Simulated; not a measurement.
# Simulated STM of Pd(110)-(1x2)-Sb surface alloy, part 2 of 2

Wanted: filled- and empty-state images of Pd(110)-(1x2)-Sb surface alloy.

Plane-wave DFT, PBE-D3(BJ), built-in PAW (the session's first sound run).

So far, work function, upper face (eV): step 2 (relaxation) 4.37.

### 3. Band densities for the images (continued)

Band density in the ca plane at fractional y = 0.000, with atoms of Pd and Sb within 0.2 Å of it.

Values in Å⁻³, 11 rows by 16 columns, each cell a mean:
```
0.0 0.2 1.2 0.4 0.2 1.0 0.1 0.7 0.9 0.1 0.0 0.0 0.0 0.0 0.0 0.0
0.0 0.0 0.1 0.0 0.0 0.1 0.0 0.1 0.1 0.0 0.0 0.0 0.0 0.0 0.0 0.0
0.0 0.0 0.0 0.0 0.0 0.0 0.0 0.0 0.0 0.0 0.0 0.0 0.0 0.0 0.0 0.0
0.0 0.0 0.1 0.0 0.0 0.0 0.0 0.0 0.0 0.0 0.0 0.0 0.0 0.0 0.0 0.0
0.0 0.1 0.9 0.3 0.1 0.5 0.1 0.0 0.0 0.0 0.0 0.0 0.0 0.0 0.0 0.0
0.0 0.3 1.9 0.7 0.2 1.0 0.1 0.0 0.0 0.0 0.0 0.0 0.0 0.0 0.0 0.0
0.0 0.1 0.5 0.1 0.1 0.3 0.0 0.0 0.0 0.0 0.0 0.0 0.0 0.0 0.0 0.0
0.0 0.0 0.0 0.0 0.0 0.0 0.0 0.0 0.0 0.0 0.0 0.0 0.0 0.0 0.0 0.0
0.0 0.0 0.0 0.0 0.0 0.0 0.0 0.0 0.0 0.0 0.0 0.0 0.0 0.0 0.0 0.0
0.0 0.1 0.3 0.1 0.1 0.2 0.0 0.1 0.2 0.0 0.0 0.0 0.0 0.0 0.0 0.0
0.0 0.2 1.6 0.5 0.3 1.2 0.1 0.9 1.2 0.1 0.0 0.0 0.0 0.0 0.0 0.0
```
Columns run along c (16.0 Å, from fractional 0.26 to 0.97 of the cell), rows up along a (7.8 Å). Atoms in or near the plane, at fractional coordinates: Pd at (0.37, 0.00), Pd at (0.37, 0.50), Pd at (0.49, 0.00), Pd at (0.49, 0.50), Pd at (0.61, 0.00), Sb at (0.62, 0.50).

By hand: a state at energy E under a flat barrier decays with κ = 0.512 √(barrier in eV) Å⁻¹. For the window at +0.05 V the mean barrier is 4.38 − (+0.03) = 4.36 eV, so κ = 1.07 Å⁻¹ for states at the zone centre; the fit gives 1.15 Å⁻¹. It is larger, as for states with momentum along the surface, which decay faster.

Over the biases and setpoints the corrugation runs from 0.20 to 0.40 Å.

### 4. Varying the input

A run with a changed input: it repeats the earlier run that gave the images with kpoints.mp_grid.grid from [8, 22, 1] to [2, 6, 1]; its output block differs too.

input.yaml reads:

```yaml
crystal:
  lattice:
    - [7.78, 0.0, 0.0]
    - [0.0, 2.7506453788, 0.0]
    - [0.0, 0.0, 22.8012907576]
  atoms:
    - { symbol: Pd, position: [0.0, 0.0, 0.3727859133] }
    - { symbol: Pd, position: [0.5, 0.0, 0.3727859133] }
    - { symbol: Pd, position: [0.25, 0.5, 0.4331036692] }
    - { symbol: Pd, position: [0.75, 0.5, 0.4331036692] }
    - { symbol: Pd, position: [0.0, 0.0, 0.493634832] }
    - { symbol: Pd, position: [0.5, 0.0, 0.493968162] }
    - { symbol: Pd, position: [0.2512425296, 0.5, 0.5585665238] }
    - { symbol: Pd, position: [0.7487574704, 0.5, 0.5585665238] }
    - { symbol: Pd, position: [0.0, 0.0, 0.6136238487] }
    - { symbol: Sb, position: [0.5, 0.0, 0.6156575063] }
kpoints:
  mp_grid: { grid: [2, 6, 1] }
hamiltonian:
  xc: pbe
  dispersion: d3bj
scf:
  occupations: { method: fermi_dirac, width: 0.05 }
  convergence: { dr2_threshold: 1.0e-09 }
  n_extra_bands: 22
efield:
  axis: 3
  dipole_correction: true
  ramp_position: 0.97
  ramp_width: 0.06
output:
  band_densities: [{ e_range: [-0.4, 0] }, { e_range: [0, 0.4] }]
  write_potential: true
  write_density: true
  volumetric_format: npy
```

Started as:

```bash
dft run input.yaml --threads 4 --pin off --max-ram 6144MiB --backend cpu --events-out ev --progress --plain --runs-dir out
```

It took 18 s on 4 threads of Arm Neoverse V1, shared host; peak memory 1.4 GiB; 69 s of CPU time.

| quantity | this run | earlier run | difference |
| --- | --- | --- | --- |
| work function, upper face (eV) | 4.457 | 4.384 | 0.073 |
| work function, lower face (eV) | 4.844 | 4.828 | 0.016 |
| dipole along the normal (e·Å) | 0.04587 | 0.05252 | -0.0066 |
| decay constant at -0.4 V (Å⁻¹) | 1.150 | 1.147 | 0.0023 |
| corrugation at -0.4 V, setpoint from 3.5 Å (Å) | 0.4148 | 0.2721 | 0.14 |
| decay constant at +0.4 V (Å⁻¹) | 1.155 | 1.124 | 0.031 |
| corrugation at +0.4 V, setpoint from 3.5 Å (Å) | 1.315 | 0.1957 | 1.1 |

What moves beyond 0.01 in its unit (for the dipole 0.5 % and 5e-5 e·Å, for corrugations under 0.1 Å a tenth of their size): corrugation at +0.4 V, setpoint from 3.5 Å (+1.12 Å), dipole along the normal (-0.00665 e·Å), corrugation at -0.4 V, setpoint from 3.5 Å (+0.143 Å), work function, upper face (+0.0726 eV) and decay constant at +0.4 V (+0.0313 Å⁻¹), among others.

The change shows in the results, which are not taken further.

### 5. A changed input

This step: plane-wave DFT, PBE-D3(BJ), built-in PAW; Tersoff-Hamann images, but for the change named below.

Another changed input: it repeats the earlier run that gave the images with kpoints.mp_grid.grid from [8, 22, 1] to [5, 15, 1] and magnetization to spin_polarized: true; its output block differs too.

input.yaml, the sections that differ from step 4:

```yaml
crystal:
  lattice:
    - [7.78, 0.0, 0.0]
    - [0.0, 2.7506453788, 0.0]
    - [0.0, 0.0, 22.8012907576]
  atoms:
    - { symbol: Pd, position: [0.0, 0.0, 0.3727859133], spin: 1.0 }
    - { symbol: Pd, position: [0.5, 0.0, 0.3727859133], spin: 3.0 }
    - { symbol: Pd, position: [0.25, 0.5, 0.4331036692], spin: 2.0 }
    - { symbol: Pd, position: [0.75, 0.5, 0.4331036692], spin: 1.0 }
    - { symbol: Pd, position: [0.0, 0.0, 0.493634832], spin: 1.0 }
    - { symbol: Pd, position: [0.5, 0.0, 0.493968162], spin: 3.0 }
    - { symbol: Pd, position: [0.2512425296, 0.5, 0.5585665238], spin: 2.0 }
    - { symbol: Pd, position: [0.7487574704, 0.5, 0.5585665238], spin: 1.0 }
    - { symbol: Pd, position: [0.0, 0.0, 0.6136238487], spin: 2.0 }
    - { symbol: Sb, position: [0.5, 0.0, 0.6156575063], spin: 1.0 }
kpoints:
  mp_grid: { grid: [5, 15, 1] }
magnetization:
  spin_polarized: true
# hamiltonian, scf, efield, output: as in step 4
```

Elapsed: 3.6 min, on 4 threads; peak memory 3.2 GiB; 14 min of CPU time.

| quantity | this run | earlier run | difference |
| --- | --- | --- | --- |
| work function, upper face (eV) | 4.383 | 4.384 | -7.5e-4 |
| work function, lower face (eV) | 4.826 | 4.828 | -0.0020 |
| dipole along the normal (e·Å) | 0.05238 | 0.05252 | -1.4e-4 |
| total moment (μB) | 0.9282 | 0 | 0.93 |
| decay constant at -0.4 V (Å⁻¹) | 1.155 | 1.147 | 0.0078 |
| corrugation at -0.4 V, setpoint from 3.5 Å (Å) | 0.2672 | 0.2721 | -0.0050 |
| decay constant at +0.4 V (Å⁻¹) | 1.100 | 1.124 | -0.023 |
| corrugation at +0.4 V, setpoint from 3.5 Å (Å) | 0.1995 | 0.1957 | 0.0038 |

What moves beyond 0.01 in its unit (for the dipole 0.5 % and 5e-5 e·Å, for corrugations under 0.1 Å a tenth of their size): total moment (+0.928 μB) and decay constant at +0.4 V (-0.0234 Å⁻¹).

The change shows in the results, which are not taken further.

### 6. Outcome

| Property | Result |
| --- | --- |
| work function | 4.38 eV |
| filled states, sample bias -0.05 V, setpoint the mean density at 3.5 Å | corrugation 0.32 Å, highest over Pd |
| filled states, sample bias -0.4 V, setpoint the mean density at 3.5 Å | corrugation 0.27 Å, highest over Sb |
| filled states, sample bias -1.2 V, setpoint the mean density at 3.5 Å | corrugation 0.40 Å, highest over Sb |
| empty states, sample bias +0.05 V, setpoint the mean density at 3.5 Å | corrugation 0.35 Å, highest over Sb |
| empty states, sample bias +0.4 V, setpoint the mean density at 3.5 Å | corrugation 0.20 Å, highest over Sb |
| empty states, sample bias +1.2 V, setpoint the mean density at 3.5 Å | corrugation 0.37 Å, highest over Sb |

What this shows: The bright spots lie over Pd or, by bias and height, over Sb in the filled states and over Sb in the empty states, with corrugations from 0.20 to 0.40 Å. Between 3 and 5 Å the density falls as exp(−2κz) with κ from 1.06 to 1.22 Å⁻¹, so the current drops by a factor of 8.3 to 11 per ångström. Windows of 0.1 eV or less hold few states of the mesh, so their images are sensitive to sampling. The Tersoff-Hamann model takes an s-wave tip and leaves out forces between tip and sample. The in-plane cell was held at the value typed in, not relaxed. Spin-orbit coupling is left out, which matters for the bands of elements this heavy.

[Logs are printed without paths, hosts, clocks, repeated set-up lines and the standing remarks that a program may print on its own settings, such as how far it seeks lower states.]

[Hosts, paths, dates, database ids (printed as entryN), source tags and the programs' standing remarks are cut or masked in the printed files.]
